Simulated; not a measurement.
# AlN (F-43m): N_i (4-fold void), q = −1

Wanted: the geometry of N_i (4-fold void) at charge −1 in AlN (F-43m), and the states that it brings. We take a cell of 54 host atoms with 1 N put in.

Main program and level: unnamed code; plane-wave PAW DFT, r2SCAN, HSE06 and PBE0; relaxation and single points of a defect supercell at fixed charge in a uniform background.

This is a report of a sequence of runs, with most program output left out.

**1. Set-up**

The cell holds 55 atoms: 27 Al and 28 N. Its edges and angles: a = 9.269 Å, b = 9.269 Å, c = 9.269 Å, α = 60.0°, β = 60.0°, γ = 60.0°. It derives from AlN (space group F-43m). Nearest the centre at fractional (0.250, 0.917, 0.250): N55 at 0.00 Å, Al21 at 1.89 Å, Al19 at 1.89 Å, Al3 at 1.89 Å, Al33 at 1.89 Å, N20 at 2.18 Å, N4 at 2.18 Å, N2 at 2.18 Å. The cell carries charge −1.

Coordinates:

```xyz
55
Lattice="0.0000 6.5542 6.5542 6.5542 0.0000 6.5542 6.5542 6.5542 0.0000" Properties=species:S:1:pos:R:3 pbc="T T T"
Al    0.0000    0.0000    0.0000
N     1.0924    1.0924    1.0924
Al    2.1847    2.1847    0.0000
N     3.2771    3.2771    1.0924
Al    4.3695    4.3695    0.0000
N     5.4618    5.4618    1.0924
Al    2.1847    0.0000    2.1847
N     3.2771    1.0924    3.2771
Al    4.3695    2.1847    2.1847
N     5.4618    3.2771    3.2771
Al    6.5542    4.3695    2.1847
N     7.6466    5.4618    3.2771
Al    4.3695    0.0000    4.3695
N     5.4618    1.0924    5.4618
Al    6.5542    2.1847    4.3695
N     7.6466    3.2771    5.4618
Al    8.7389    4.3695    4.3695
N     9.8313    5.4618    5.4618
Al    0.0000    2.1847    2.1847
N     1.0924    3.2771    3.2771
Al    2.1847    4.3695    2.1847
N     3.2771    5.4618    3.2771
Al    4.3695    6.5542    2.1847
N     5.4618    7.6466    3.2771
Al    2.1847    2.1847    4.3695
N     3.2771    3.2771    5.4618
Al    4.3695    4.3695    4.3695
N     5.4618    5.4618    5.4618
Al    6.5542    6.5542    4.3695
N     7.6466    7.6466    5.4618
Al    4.3695    2.1847    6.5542
N     5.4618    3.2771    7.6466
Al    6.5542    4.3695    6.5542
N     7.6466    5.4618    7.6466
Al    8.7389    6.5542    6.5542
N     9.8313    7.6466    7.6466
Al    0.0000    4.3695    4.3695
N     1.0924    5.4618    5.4618
Al    2.1847    6.5542    4.3695
N     3.2771    7.6466    5.4618
Al    4.3695    8.7389    4.3695
N     5.4618    9.8313    5.4618
Al    2.1847    4.3695    6.5542
N     3.2771    5.4618    7.6466
Al    4.3695    6.5542    6.5542
N     5.4618    7.6466    7.6466
Al    6.5542    8.7389    6.5542
N     7.6466    9.8313    7.6466
Al    4.3695    4.3695    8.7389
N     5.4618    5.4618    9.8313
Al    6.5542    6.5542    8.7389
N     7.6466    7.6466    9.8313
Al    8.7389    8.7389    8.7389
N     9.8313    9.8313    9.8313
N     7.6466    3.2771    7.6466
```

The host's dielectric constants go in as inputs: 4.64 for the electrons alone, 8.51 with the ions, computed on the host (DFPT, PBEsol, on the r2SCAN cell), and a cell off the functional's own equilibrium shifts the ionic part.

The cell's shortest repeat is 9.3 Å.

**2. Relaxing the atoms, r2SCAN**

Each atom starts 0.05 Å or so off its site in a random direction: a symmetric start keeps its symmetry, and would miss off-centre moves and Jahn–Teller distortions. Forces are taken at one point at (¼, ¼, ¼). The cell holds 1 electron more than the neutral one, with a uniform background that keeps it neutral on the whole.

The input, qm1.relax/input.yaml:

```yaml
crystal:
  lattice:
    - [0.0, 2.18472995, 2.18472995]
    - [2.18472995, 0.0, 2.18472995]
    - [2.18472995, 2.18472995, 0.0]
  atoms:
    - { symbol: Al, position: [0.0, 0.0, 0.0] }
    - { symbol: "N", position: [0.25, 0.25, 0.25] }
  supercell: [3, 3, 3]
  defects: [{ interstitial: { symbol: "N", position: [0.25, 0.916667, 0.25] } }]
total_charge: -1
basis:
  ecutwfc: 500
  xc_grid: 2
hamiltonian:
  xc: r2scan
  pseudopotentials: { kind: paw, paw: { folder: soft_1 } }
kpoints:
  mp_grid: { grid: [1, 1, 1], shift: [0.25, 0.25, 0.25] }
scf:
  occupations: { method: fixed }
  max_iter: 60
output:
  forces: true
  charged_corrections:
    epsilon: 4.64
    static_epsilon: 8.51
    defect_position: [0.25, 0.916667, 0.25]
relax:
  f_tol: 0.02
  max_steps: 60
  random_displacement: { amplitude: 0.05, seed: 5404 }
checkpoint:
  write: "../qm1.relax.run"
  compress: false
  write_wavefunctions: true
  write_every: 100000
```

Command:

```bash
$ dft run input.yaml --threads 8 --pin off --max-ram 18841MiB --backend cpu --events-out ev --progress --plain --runs-dir out
```

The job ended after 1.7 min (8 threads of Arm Neoverse V1, shared host; peak memory 1.2 GiB).

The steps of the relaxation (22 of 25):

```tsv
step	energy less that of the first step (eV)	largest force component (eV/Å)
1	0.0000	5.2227
2	-2.5502	2.6286
3	-3.7156	1.3278
4	-3.9736	1.1740
6	-4.4485	1.8621
7	-4.4942	2.5407
8	-4.7584	0.5353
9	-4.7717	0.3279
10	-4.7862	0.1035
11	-4.7729	0.2350
12	-4.7881	0.0195
14	-4.7882	0.0164
15	-4.7885	0.0326
16	-4.7894	0.1184
17	-4.7904	0.2113
18	-4.7959	0.4666
19	-4.7458	1.1981
20	-4.8334	0.1918
22	-4.8200	0.3224
23	-4.8427	0.0575
24	-4.8425	0.0379
25	-4.8430	0.0098
```

Relaxation steps 11, 19, 22, 24 were tried and not accepted.

The atoms that moved most (Å, from the sites as typed, ahead of the random displacement, the mean shift of all atoms taken out):

```tsv
atom	dx	dy	dz	length
N55	-0.775	-0.091	0.063	0.783
Al19	0.285	-0.216	0.212	0.416
N32	-0.060	0.219	-0.196	0.300
Al21	-0.246	-0.071	-0.067	0.265
N2	0.101	-0.238	0.059	0.265
N20	0.085	-0.057	0.240	0.261
Al3	-0.238	0.056	0.056	0.251
N16	0.023	0.055	-0.181	0.191
```

The largest force component ends at 0.0098 eV/Å, within the tolerance of 0.02 eV/Å. The energy fell by 4.84 eV, counted from the randomly displaced start.

Neighbours of N55 at the end:

```tsv
atom	distance (Å)
N32	1.524
Al19	1.739
Al33	1.831
Al3	2.181
Al21	2.189
N2	2.490
N20	2.514
N16	2.561
N34	2.581
```

Among the atoms that came to bonding distance: N32–N55 1.52 Å (from 2.18).

**3. Relaxing the atoms, HSE06**

A change of functional changes the forces, most of all where a carrier localises, so the structure is relaxed again under HSE06.

The input, qm1.hrelax/input.yaml:

```yaml
crystal:
  checkpoint: "../qm1.relax.run"
  host: checkpoint
total_charge: -1
basis:
  ecutwfc: 420
  xc_grid: 2
hamiltonian:
  xc: hse06
  pseudopotentials: { kind: paw, paw: { folder: soft_1 } }
kpoints:
  mp_grid: { grid: [1, 1, 1], shift: [0.25, 0.25, 0.25] }
scf:
  occupations: { method: fixed }
  max_iter: 60
output:
  forces: true
  charged_corrections:
    epsilon: 4.64
    static_epsilon: 8.51
    defect_position: [0.25, 0.916667, 0.25]
relax:
  f_tol: 0.03
  max_steps: 40
  escape_saddle: false
checkpoint:
  write: "../qm1.hrelax.run"
  compress: false
  write_wavefunctions: true
  write_every: 100000
```

Wall time 2.5 min (8 threads); peak memory 1.3 GiB.

The steps of the relaxation:

```tsv
step	energy less that of the first step (eV)	largest force component (eV/Å)
1	0.0000	0.4616
2	-0.0035	0.2861
3	-0.0056	0.0368
4	0.1583	1.1419
5	-0.0067	0.0216
```

Relaxation step 4 was tried and not accepted.

The atoms that moved most (Å):

```tsv
atom	dx	dy	dz	length
N55	-0.028	-0.003	0.007	0.029
Al19	0.007	-0.004	0.003	0.009
N20	0.006	-0.001	-0.001	0.006
N16	0.000	0.000	0.005	0.005
N32	0.002	0.003	-0.004	0.005
N2	0.005	0.002	0.000	0.005
```

The largest force component ends at 0.0216 eV/Å, within the tolerance of 0.03 eV/Å. The energy fell by 0.01 eV.

Neighbours of N55 at the end:

```tsv
atom	distance (Å)
N32	1.499
Al19	1.737
Al33	1.836
Al3	2.204
Al21	2.207
N2	2.497
N20	2.518
N16	2.571
N34	2.589
```

**4. Levels and charges at this geometry**

The relaxed structure is kept and the sampling changed to a 2×2×2 shifted mesh. This run also reports how far each state near the gap is spread.

The sampling is now a 2×2×2 shifted mesh.

The input, qm1.hyb/input.yaml:

```yaml
crystal:
  checkpoint: "../qm1.hrelax.run"
  host: checkpoint
total_charge: -1
basis:
  ecutwfc: 420
  xc_grid: 2
hamiltonian:
  xc: hse06
  pseudopotentials: { kind: paw, paw: { folder: soft_1 } }
kpoints:
  mp_grid: { grid: [2, 2, 2], shift: [0.5, 0.5, 0.5] }
scf:
  occupations: { method: fixed }
  max_iter: 60
output:
  forces: true
  charged_corrections:
    epsilon: 4.64
    static_epsilon: 8.51
    defect_position: [0.25, 0.916667, 0.25]
  eigenvalues: true
  eigenstates: { localisation: true }
  populations: true
checkpoint:
  read: "../qm1.hrelax.run"
  write: "../qm1.hyb.run"
  compress: false
  write_wavefunctions: false
  write_every: 100000
```

It took 3.3 min on 8 threads; peak memory 7.6 GiB.

Under HSE06 at a 2×2×2 shifted mesh the largest force component on this structure is 0.20 eV/Å, so it isn't at rest in these settings.

States next to the filling edge at the first k-point, on the run's own zero (eigenstates.tsv). The participation number counts the atoms that a state is spread over, of 55; bands count from 0.

```tsv
spin	band	energy (eV)	occupation	participation	largest share on	share
both	105	5.898	2.00	26.8	N22	0.08
both	106	5.918	2.00	25.3	N20	0.09
both	107	6.161	2.00	21.0	N40	0.12
both	108	6.188	2.00	17.4	N40	0.14
both	109	7.467	2.00	5.9	N55	0.31
both	110	8.278	2.00	3.5	N55	0.51
both	111	11.759	0.00	44.5	Al19	0.05
both	112	11.928	0.00	48.0	Al13	0.03
both	113	12.005	0.00	48.4	Al29	0.04
both	114	12.237	0.00	51.6	Al47	0.03
both	115	12.623	0.00	50.2	Al5	0.03
```

Under HSE06 at the first k-point of a 2×2×2 shifted mesh, the highest filled state is spread over 4 of 55 atoms, and the lowest empty one, 3.48 eV above it, is spread over 44 of 55 atoms.

Valence electrons by atom (Löwdin), nearest atoms first, with the excess over far atoms of the same element, which can also hold differences between inequivalent host sites (the log counts sites from 0):

```tsv
atom	distance from the centre (Å)	electrons	excess
N55	0.81	5.821	-0.220
Al21	1.68	1.908	-0.008
Al3	1.70	1.905	-0.010
Al33	1.98	1.865	-0.051
Al19	2.02	1.870	-0.046
N4	2.09	6.038	-0.003
N32	2.26	5.716	-0.325
N16	2.36	6.049	0.008
```

**5. Single point, PBE0**

PBE0 on the same structure is run to see how far the result rests on the functional.

qm1.hyb2/input.yaml, as its differences from qm1.hyb/input.yaml of step 4:

```diff
@@ -8,3 +8,3 @@
 hamiltonian:
-  xc: hse06
+  xc: pbe0
   pseudopotentials: { kind: paw, paw: { folder: soft_1 } }
@@ -22,7 +22,5 @@
   eigenvalues: true
-  eigenstates: { localisation: true }
-  populations: true
 checkpoint:
   read: "../qm1.hrelax.run"
-  write: "../qm1.hyb.run"
+  write: "../qm1.hyb2.run"
   compress: false
```

Run time: 3.3 min. Hardware: 8 threads; peak memory 7.6 GiB.

Under PBE0 at a 2×2×2 shifted mesh the largest force component on this structure is 0.21 eV/Å, so it isn't at rest in these settings. Filled and empty levels lie 3.43 eV apart.

**6. Results**

```yaml
charge: −1
total_moment: none, the run has no spin polarisation
energy_gained_in_the_first_finished_relaxation_of_this_state_as_set_up: 4.84 eV, from the start as set up
largest_displacement_from_the_places_given_at_the_start_hse06: 0.83 Å, counted against the far atoms
neighbours_of_n55_hse06: N 1.50, Al 1.74, Al 1.84, Al 2.20, Al 2.21, N 2.50, N 2.52 Å
highest_filled_state_at_the_first_k_point: spread over 4 of 55 atoms
lowest_empty_state_at_the_first_k_point: 3.48 eV above it, spread over 44 of 55 atoms
```

What this shows: At charge −1 the cell relaxes by 4.84 eV from its start (a figure that depends in part on that start) in its first finished relaxation; after the last one (HSE06) atoms stand up to 0.83 Å from the places given at the start; at the first k-point the highest filled state is spread over 4 of 55 atoms and the lowest empty one lies 3.48 eV above it. The energy fell by 4.843 eV from the randomly displaced start; against the sites as typed, N55 ends farthest off, by 0.78 Å, once the mean shift is taken out. N55 ends 0.78 Å from where it was put, so the defect's name tells the start alone. Under HSE06, from the first step to the last the energy fell by 0.007 eV, and the largest move was 0.029 Å (N55). Under HSE06 at a 2×2×2 shifted mesh the largest force component on this structure is 0.20 eV/Å, so it isn't at rest in these settings. Keep in mind: the structures are those of HSE06; force components of up to 0.21 eV/Å remain in a run at the final settings.

[Logs are printed without paths, hosts, clocks, repeated set-up lines and the standing remarks that a program may print on its own settings, such as how far it seeks lower states.]

[Hosts, paths, dates, database ids (printed as entryN), source tags and the programs' standing remarks are cut or masked in the printed files.]

[A defect's name tells the site on which it was built; relaxed atoms can leave that site.]

[For some hosts the program warned that the k-mesh of the response run may be too coarse for force constants and the static dielectric constant; such warnings are not shown here.]
